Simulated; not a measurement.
**How fast states decay through Be2SnO4**

A new crystal, Be2SnO4: structure, gap and complex bands. It is built by putting Be for Sr in the Sr2SnO4 structure of space group I4/mmm, with the volume rescaled by atomic radii. The parent structure comes from the Materials Project.

Main program and level: unnamed code; PBEsol DFT, plane waves, PAW files, in the first sound run; inputs show where later runs differ.

This is a report of a sequence of runs, with most program output left out.

The structure was built from a prototype and need not be the compound's stable phase.

### Step 1. The starting structure

The structure is tetragonal, space group I4/mmm (No. 139). The conventional cell has a = 3.343 Å, b = 3.343 Å, c = 10.395 Å, α = 90.00°, β = 90.00°, γ = 90.00°. Nearest to Be lie 1 O at 1.98 Å. Nearest to Sn lie 6 O at 1.67 to 1.70 Å. O has 1 Sn at 1.70 Å and 1 Be at 1.98 Å nearest. Nearest to O lie 2 Sn at 1.67 Å. It derives from Sr2SnO4. Be for Sr in the Sr2SnO4 structure of space group I4/mmm. Farther neighbours and most contacts between anions are not listed.

As a file:

```cif
data_structure
_symmetry_space_group_name_H-M 'I4/mmm'
_symmetry_Int_Tables_number 139
_cell_length_a 3.3433
_cell_length_b 3.3433
_cell_length_c 10.3955
_cell_angle_alpha 90.000
_cell_angle_beta 90.000
_cell_angle_gamma 90.000
_cell_volume 116.20
loop_
_atom_site_label
_atom_site_type_symbol
_atom_site_symmetry_multiplicity
_atom_site_Wyckoff_symbol
_atom_site_fract_x
_atom_site_fract_y
_atom_site_fract_z
_atom_site_occupancy
Be1 Be 4 e 0.50000 0.50000 0.14618 1
Sn1 Sn 2 a 0.00000 0.00000 0.00000 1
O1 O 4 e 0.50000 0.50000 0.33664 1
O2 O 4 c 0.00000 0.50000 0.00000 1
```

### Step 2. Cell and atoms at rest

The substituted atoms don't fit the parent's cell, so cell and atoms relax together. A small smearing keeps the run stable in case the gap closes on the way.

Contents of input.yaml:

```yaml
crystal:
  lattice:
    - [-1.6716382986, 1.6716382986, 5.1977445927]
    - [1.6716382986, -1.6716382986, 5.1977445927]
    - [1.6716382986, 1.6716382986, -5.1977445927]
  atoms:
    - { symbol: Be, position: [0.64618372, 0.64618372, 0.0] }
    - { symbol: Be, position: [0.35381628, 0.35381628, 0.0] }
    - { symbol: Sn, position: [0.0, 0.0, 0.0] }
    - { symbol: O, position: [0.83664279, 0.83664279, 0.0] }
    - { symbol: O, position: [0.16335721, 0.16335721, 0.0] }
    - { symbol: O, position: [0.5, 0.0, 0.5] }
    - { symbol: O, position: [0.0, 0.5, 0.5] }
kpoints:
  mp_grid: { grid: [10, 10, 10] }
scf:
  occupations: { method: gaussian, width: 0.03 }
hamiltonian:
  xc: pbesol
output:
  forces: true
  stress: true
relax:
  f_tol: 0.02
  max_steps: 60
  cell: {}
```

Launch:

```sh
> dft run input.yaml --threads 2 --pin off --max-ram 4096MiB --backend cpu --events-out ev --progress --plain --runs-dir out
```

Elapsed: 61 s, on 2 threads of Arm Neoverse V2, shared host; peak memory 0.48 GiB; 2 min of CPU time.

The steps of the relaxation:

```csv
step,energy less that of the first step (eV),largest force component (eV/Å),pressure (GPa),volume (Å³)
1,0.0000,17.6733,143.06,58.10
2,-7.9231,7.9964,60.66,64.82
3,-12.5561,2.3708,34.43,68.02
4,-13.6453,3.0105,19.39,70.12
5,-13.8858,2.2196,-11.09,75.75
6,-14.1371,0.6432,-2.03,73.14
7,-14.1547,0.1876,-0.60,73.40
8,-14.1631,0.0334,-0.16,72.95
9,-14.1637,0.0024,-0.02,72.89
10*,-14.8836,0.0088,8.71,72.89
11,-15.0214,0.0714,2.26,75.67
12,-15.0275,0.0102,0.27,76.54
13,-15.0265,0.0029,-0.01,76.71
14*,-15.0537,0.0061,0.09,76.71
15,-15.0537,0.0072,-0.01,76.75
16*,-15.0539,0.0071,-0.01,76.75
```

Relaxation steps marked * repeat the geometry before them on a plane-wave basis chosen anew for their cell, so energy and pressure can jump there.

The run keeps the 16 symmetry operations that it works with, so distortions that break them were not tested.

```csv
cell as run,before,after,change
a (Å),5.710,5.459,-4.4 %
b (Å),5.710,5.459,-4.4 %
c (Å),5.710,5.459,-4.4 %
α (°),145.95,136.26,-6.6 %
β (°),145.95,136.26,-6.6 %
γ (°),48.91,63.57,+30.0 %
volume (Å³/atom),8.30,10.96,+32.1 %
```

The atoms that moved most (Å, as changes of fractional coordinates times the final cell):

```
atom     dx     dy      dz  length
  O4  0.000  0.000  -0.436   0.436
  O5  0.000  0.000   0.436   0.436
 Be2  0.000  0.000   0.062   0.062
 Be1  0.000  0.000  -0.062   0.062
```

Numbers from this step:

```yaml
free_energy: -8372.6143 eV
fermi_energy: 6.424 eV
pressure: -0.01267 GPa
```

The largest force component on a free atom ends at 0.0071 eV/Å.

### Step 3. The bulk crystal and its band edges

The energy window and the wavevectors of the next steps follow from the band edges, so these are searched first, off the mesh as well.

Contents of input.yaml:

```yaml
crystal:
  lattice:
    - [-2.0334039608, 2.0334039608, 4.6404996085]
    - [2.0334039608, -2.0334039608, 4.6404996085]
    - [2.0334039608, 2.0334039608, -4.6404996085]
  atoms:
    - { symbol: Be, position: [0.6394920932, 0.6394920932, 0.0] }
    - { symbol: Be, position: [0.3605079068, 0.3605079068, 0.0] }
    - { symbol: Sn, position: [0.0, 0.0, 0.0] }
    - { symbol: O, position: [0.7896162018, 0.7896162018, 0.0] }
    - { symbol: O, position: [0.2103837982, 0.2103837982, 0.0] }
    - { symbol: O, position: [0.5, 0.0, 0.5] }
    - { symbol: O, position: [0.0, 0.5, 0.5] }
kpoints:
  mp_grid: { grid: [10, 10, 10] }
  band_path: { path: [VBM, CBM], npoints: 30 }
scf:
  occupations: { method: fixed }
hamiltonian:
  xc: pbesol
output:
  eigenvalues: true
  write_potential: true
  write_density: true
  volumetric_format: npy
  elf: true
```

The job ended after 9.9 s (2 threads; peak memory 0.45 GiB; 19 s of CPU time).

This step gave:

| Quantity | Value |
| --- | --- |
| Fermi energy | 6.317 eV |
| gap on the k-mesh | 0.2115 eV |
| gap on path | 0.2115 eV, by band count; negative where bands overlap |
| direct gap on path | 0.4996 eV |
| edge places on path | 0, 1.092 1/A along the path |

Electronic bands along the path, in eV, zero at the Fermi level (highest filled level under fixed occupations); v1 is the highest filled band, c1 the lowest empty one:

```
  point     v4     v3     v2     v1    c1    c2    c3    c4
    VBM  -1.74  -0.92  -0.38   0.00  4.51  4.79  4.86  6.49
halfway  -1.91  -1.22  -1.19  -0.26  2.70  5.10  6.11  6.38
    CBM  -2.22  -2.18  -0.29  -0.29  0.21  3.53  7.58  7.87
```

ELF in the ab plane of the cell as run, not the conventional one, at fractional z = 0.000, with atoms of Be and Sn and O within 0.2 Å of it. It is the smooth field of the valence electrons, not physical close to the nuclei.

Values, 14 rows by 15 columns, each cell a mean:
```
0.00 0.03 0.17 0.16 0.16 0.16 0.09 0.06 0.26 0.62 0.76 0.72 0.46 0.19 0.05
0.13 0.14 0.20 0.15 0.09 0.06 0.05 0.11 0.45 0.76 0.81 0.74 0.76 0.53 0.20
0.19 0.19 0.16 0.12 0.09 0.08 0.08 0.11 0.38 0.75 0.80 0.48 0.43 0.76 0.51
0.32 0.11 0.10 0.09 0.09 0.10 0.13 0.09 0.05 0.32 0.74 0.74 0.60 0.76 0.75
0.38 0.09 0.07 0.09 0.10 0.12 0.16 0.15 0.02 0.00 0.22 0.72 0.83 0.82 0.74
0.20 0.06 0.06 0.10 0.14 0.16 0.19 0.21 0.11 0.02 0.01 0.28 0.66 0.67 0.49
0.05 0.08 0.12 0.10 0.10 0.16 0.22 0.24 0.23 0.13 0.06 0.07 0.22 0.23 0.11
0.16 0.37 0.49 0.30 0.03 0.03 0.11 0.22 0.22 0.20 0.17 0.12 0.08 0.06 0.06
0.50 0.73 0.80 0.73 0.26 0.00 0.01 0.12 0.19 0.15 0.12 0.11 0.08 0.06 0.15
0.61 0.81 0.78 0.80 0.73 0.27 0.01 0.05 0.15 0.13 0.09 0.09 0.08 0.08 0.17
0.43 0.78 0.59 0.40 0.73 0.77 0.40 0.10 0.10 0.10 0.09 0.09 0.11 0.13 0.15
0.21 0.52 0.73 0.55 0.69 0.82 0.68 0.26 0.08 0.06 0.08 0.11 0.17 0.21 0.20
0.07 0.18 0.49 0.77 0.81 0.79 0.59 0.18 0.06 0.07 0.08 0.12 0.20 0.13 0.04
0.00 0.06 0.19 0.37 0.58 0.58 0.32 0.07 0.09 0.28 0.37 0.27 0.19 0.11 0.00
```
Columns run along a (5.5 Å), rows up along b (5.5 Å). Atoms in or near the plane, at fractional coordinates: Be at (0.64, 0.64), Be at (0.36, 0.36), Sn at (0.00, 0.00), O at (0.79, 0.79), O at (0.21, 0.21).

Electrostatic potential energy in the ab plane of the cell as run, not the conventional one, at fractional z = 0.000, with atoms of Be and Sn and O within 0.2 Å of it. With pseudopotentials it is smooth inside the atoms' cores, unlike the true potential.

Ten even steps from '_' (-42 eV) to '@' (13 eV), each cell a mean:
```
@@@@**##%%@@@@@@@@@@%%%%##**@@
####++**%%@@@@@@@@%%==::--**++
******##%%@@%%%%####==____--##
%%%%%%%%@@@@%%##----==::__::%%
@@@@@@@@@@@@%%##::__..++++**@@
@@@@@@%%%%%%%%%%++..__==%%@@@@
@@@@%%######%%%%##**==**%%@@@@
@@@@%%**--::++##%%%%%%%%%%@@@@
@@@@%%##::__..++%%%%%%%%@@@@@@
@@**----==....==##%%@@@@%%%%@@
%%++..__::**++**%%%%@@%%######
++**--__..**%%%%%%@@%%%%**++++
%%****++++%%@@@@@@@@@@%%++##@@
@@%%**%%@@@@@@@@@@@@@@%%**##@@
```
Columns run along a (5.5 Å; values clipped at the 3rd and 97th percentile), rows up along b (5.5 Å). Atoms in or near the plane, at fractional coordinates: Be at (0.64, 0.64), Be at (0.36, 0.36), Sn at (0.00, 0.00), O at (0.79, 0.79), O at (0.21, 0.21).

Valence density in the ab plane of the cell as run, not the conventional one, at fractional z = 0.000, with atoms of Be and Sn and O within 0.2 Å of it. It is the smooth field of the valence electrons, not physical close to the nuclei.

Values in e/Å³, 14 rows by 15 columns, each cell a mean:
```
11  7  2  0  0  0  0  0  0  0  1  1  1  1  6
 3  3  1  0  0  0  0  0  0  1  2  4  3  1  1
 0  1  0  0  0  0  0  0  0  1  3  6  6  3  1
 0  0  0  0  0  0  0  0  0  0  1  4  6  4  1
 0  0  0  0  0  0  0  0  0  0  0  1  2  1  1
 0  0  0  0  0  0  0  0  0  0  0  0  0  0  0
 0  0  0  0  0  0  0  0  0  0  0  0  0  0  0
 0  0  0  0  0  0  0  0  0  0  0  0  0  0  0
 0  1  1  1  0  0  0  0  0  0  0  0  0  0  0
 0  2  3  3  1  0  0  0  0  0  0  0  0  0  0
 0  2  5  7  4  1  0  0  0  0  0  0  0  0  0
 1  1  3  6  5  2  0  0  0  0  0  0  0  1  1
 5  2  1  2  2  1  0  0  0  0  0  0  1  3  7
14  6  1  0  0  0  0  0  0  0  0  0  1  3 12
```
Columns run along a (5.5 Å), rows up along b (5.5 Å). Atoms in or near the plane, at fractional coordinates: Be at (0.64, 0.64), Be at (0.36, 0.36), Sn at (0.00, 0.00), O at (0.79, 0.79), O at (0.21, 0.21).

The searched edges give 0.212 eV, as on the mesh.

### Step 4. Complex bands

This step: PBEsol DFT, plane waves, PAW files; complex bands by layer matching along the plane's normal.

The same crystal is laid in a cell whose first two vectors span the (001) plane (indices of the standard conventional cell, whose axes can be ordered otherwise than in the bulk input). At fixed energy and wavevector in the plane the solver finds all kz, real and complex. A few wavevectors are listed, (0, 0), (-0.5, -0.5) and (0.5, 0) in units of the plane's reciprocal vectors; the slowest state needn't be among them.

Contents of input.yaml:

```yaml
crystal:
  lattice:
    - [4.066807922, 0.0, 0.0]
    - [0.0, 4.066807922, 0.0]
    - [2.033403961, 2.033403961, 4.640499608]
  atoms:
    - { symbol: Be, position: [0.3605079068, 0.3605079068, 0.2789841864] }
    - { symbol: Be, position: [0.6394920932, 0.6394920932, 0.7210158136] }
    - { symbol: Sn, position: [0.0, 0.0, 0.0] }
    - { symbol: O, position: [0.2103837982, 0.2103837982, 0.5792324036] }
    - { symbol: O, position: [0.7896162018, 0.7896162018, 0.4207675964] }
    - { symbol: O, position: [0.0, 0.5, 0.0] }
    - { symbol: O, position: [0.5, 0.0, 0.0] }
kpoints:
  mp_grid: { grid: [6, 6, 6] }
scf:
  occupations: { method: fixed }
hamiltonian:
  xc: pbesol
output:
  eigenvalues: true
  transmission:
    leads: [[0, 0]]
    kpoints: [[0.0, 0.0], [-0.5, -0.5], [0.5, 0.0]]
    e_range: [-1.0, 1.21]
    de: 0.05
```

The job ended after 10 s (2 threads; peak memory 0.44 GiB).

Numbers from this step:

* free energy: -8372.6135 eV
* Fermi energy: 6.319 eV
* gap on the k-mesh: 0.2074 eV
* level to which the leads are filled: 0.1037 eV from the Fermi level
* decay constant at the filling level, zone centre: 0.1793 Å⁻¹
* decay constant at the filling level, slowest listed point: 0.1793 Å⁻¹

K parallel (0, 0); values up to 1.5 1/Å, a degenerate pair printed once or twice; energies at which all values exceed this have no row. Im kz of the slowest decaying states against energy, zero at the highest filled level on the SCF mesh:

| energy (eV) | decay 1 (Å⁻¹) | decay 2 (Å⁻¹) | decay 3 (Å⁻¹) | decay 4 (Å⁻¹) |
| --- | --- | --- | --- | --- |
| -1.000 | 0.329 | 0.444 | 0.673 | 0.772 |
| -0.850 | 0.333 | 0.475 | 0.672 | 0.787 |
| -0.700 | 0.333 | 0.501 | 0.67 | 0.753 |
| -0.550 | 0.328 | 0.524 | 0.667 | 0.689 |
| -0.350 | 0.312 | 0.387 | 0.550 | 0.662 |
| -0.200 | 0.289 | 0.566 | 0.621 | 0.657 |
| -0.050 | 0.251 | 0.581 | 0.650 | 0.851 |
| 0.000 | 0.233 | 0.586 | 0.648 | 0.853 |
| 0.100 | 0.179 | 0.594 | 0.642 | 0.858 |
| 0.250 | 0.606 | 0.631 | 0.863 | 1.18 |
| 0.400 | 0.615 | 0.616 | 0.868 | 1.16 |
| 0.550 | 0.011 | 0.590 | 0.626 | 0.872 |
| 0.750 | 0.480 | 0.636 | 0.877 | 1.10 |
| 0.900 | 0.533 | 0.643 | 0.879 | 1.07 |
| 1.050 | 0.574 | 0.649 | 0.881 | 1.04 |
| 1.200 | 0.609 | 0.654 | 0.882 | 1.01 |

K parallel (-0.5, -0.5); values up to 1.5 1/Å, a degenerate pair printed once or twice; energies at which all values exceed this have no row. Table of Im kz of the slowest decaying states by energy, zero at the highest filled level on the SCF mesh:

```csv
energy (eV),decay 1 (Å⁻¹),decay 2 (Å⁻¹),decay 3 (Å⁻¹),decay 4 (Å⁻¹)
-1.000,0.538,0.798,1.43,-
-0.900,0.0432,0.546,0.774,1.45
-0.800,0.0954,0.553,0.748,1.47
-0.650,0.123,0.563,0.705,1.49
-0.550,0.121,0.569,0.674,-
-0.450,0.092,0.574,0.640,-
-0.350,0.579,0.604,-,-
-0.250,0.568,0.583,-,-
-0.100,0.519,0.589,-,-
0.000,0.0258,0.494,0.592,-
0.100,0.281,0.476,0.595,-
0.200,0.382,0.465,0.598,-
0.300,0.451,0.458,0.600,-
0.450,0.452,0.525,0.603,-
0.550,0.451,0.562,0.604,1.50
0.650,0.450,0.592,0.605,1.49
0.750,0.449,0.606,0.618,1.48
0.850,0.449,0.607,0.640,1.48
1.000,0.449,0.607,0.667,1.47
1.100,0.449,0.607,0.682,1.46
1.200,0.448,0.607,0.696,1.46
```

K parallel (0.5, 0); values up to 1.5 1/Å, a degenerate pair printed once or twice; energies at which all values exceed this have no row. Table of Im kz of the slowest decaying states by energy, zero at the highest filled level on the SCF mesh:

| energy (eV) | decay 1 (Å⁻¹) | decay 2 (Å⁻¹) | decay 3 (Å⁻¹) | decay 4 (Å⁻¹) |
| --- | --- | --- | --- | --- |
| -1.000 | 0.0882 | 0.207 | 0.816 | 1.35 |
| -0.900 | 0.0591 | 0.325 | 0.835 | 1.33 |
| -0.800 | 0.400 | 0.855 | 1.31 | - |
| -0.750 | 0.430 | 0.864 | 1.30 | - |
| -0.650 | 0.480 | 0.885 | 1.28 | - |
| -0.550 | 0.128 | 0.522 | 0.906 | 1.25 |
| -0.450 | 0.202 | 0.559 | 0.930 | 1.23 |
| -0.400 | 0.229 | 0.576 | 0.943 | 1.21 |
| -0.300 | 0.272 | 0.606 | 0.974 | 1.18 |
| -0.200 | 0.307 | 0.634 | 1.02 | 1.13 |
| -0.100 | 0.336 | 0.660 | 1.07 | - |
| -0.050 | 0.349 | 0.673 | 1.07 | - |
| 0.000 | 0.362 | 0.684 | 1.07 | - |
| 0.050 | 0.373 | 0.696 | 1.07 | - |
| 0.150 | 0.394 | 0.718 | 1.07 | - |
| 0.250 | 0.412 | 0.740 | 1.06 | - |
| 0.300 | 0.421 | 0.750 | 1.06 | - |
| 0.400 | 0.437 | 0.771 | 1.06 | - |
| 0.500 | 0.451 | 0.791 | 1.06 | - |
| 0.600 | 0.464 | 0.811 | 1.05 | - |
| 0.650 | 0.469 | 0.821 | 1.05 | - |
| 0.750 | 0.481 | 0.842 | 1.05 | - |
| 0.850 | 0.491 | 0.863 | 1.05 | - |
| 0.950 | 0.500 | 0.885 | 1.04 | - |
| 1.000 | 0.504 | 0.897 | 1.04 | - |
| 1.100 | 0.512 | 0.922 | 1.04 | - |
| 1.200 | 0.519 | 0.950 | 1.04 | - |

At the listed wavevectors the last open channel is at -0.05 eV and the next at +0.25 eV on the grid. At +0.10 eV, the grid energy nearest the filling level (the middle of the gap on the SCF mesh), the slowest state at the listed wavevectors decays with κ = 0.179 Å⁻¹, its amplitude falling by e over 5.6 Å. Through 1 nm of this crystal that state's transmission falls by exp(−2 × 0.179 Å⁻¹ × 10 Å) = 0.028.

### Step 5. Decay over the two-dimensional zone

The listed points could miss the slowest state, so one energy near mid-gap is solved on a mesh of 14×14.

input.yaml, as its differences from that of step 4:

```diff
@@ -21,6 +21,2 @@
   eigenvalues: true
-  transmission:
-    leads: [[0, 0]]
-    kpoints: [[0.0, 0.0], [-0.5, -0.5], [0.5, 0.0]]
-    e_range: [-1.0, 1.21]
-    de: 0.05
+  transmission: { leads: [[0, 0]], kmesh: [14, 14], e_range: [0.11, 0.12], de: 0.05 }
```

It took 13 s on 2 threads; peak memory 0.46 GiB; 25 s of CPU time.

This step gave:

| Quantity | Value |
| --- | --- |
| least decay constant on the mesh | 0.172 Å⁻¹ |

Slowest decay constant (1/Å; 0 where a channel is open) over k1 and k2. At 0.1100 eV from the Fermi level.

Ten even steps from '_' (0.172) to '@' (0.647):
```
----======================--
++==++========--========++==
++====##**++======++**##====
======**##%%******%%##**====
======++%%%%@@@@@@%%%%++====
========**@@@@++@@@@**======
====--==**@@++__++@@**==--==
========**@@@@++@@@@**======
======++%%%%@@@@@@%%%%++====
======**##%%******%%##**====
++====##**++======++**##====
++==++========--========++==
----======================--
::--++++==============++++--
```
Columns: k1 (b1) from -0.5 to 0.429; rows upwards: k2 (b2) from -0.5 to 0.429.

The least value on the mesh is 0.172 Å⁻¹ at +0.11 eV. At that energy the listed points give about 0.171 Å⁻¹ by interpolation, so the mesh holds no clearly slower state.

(Part 1 of 2 ends here.)

[Logs are printed without paths, hosts, clocks, repeated set-up lines and the standing remarks that a program may print on its own settings, such as how far it seeks lower states.]

[Hosts, paths, dates, database ids (printed as entryN), source tags and the programs' standing remarks are cut or masked in the printed files.]

[New means built here by substitution; the compound itself may be known and measured.]
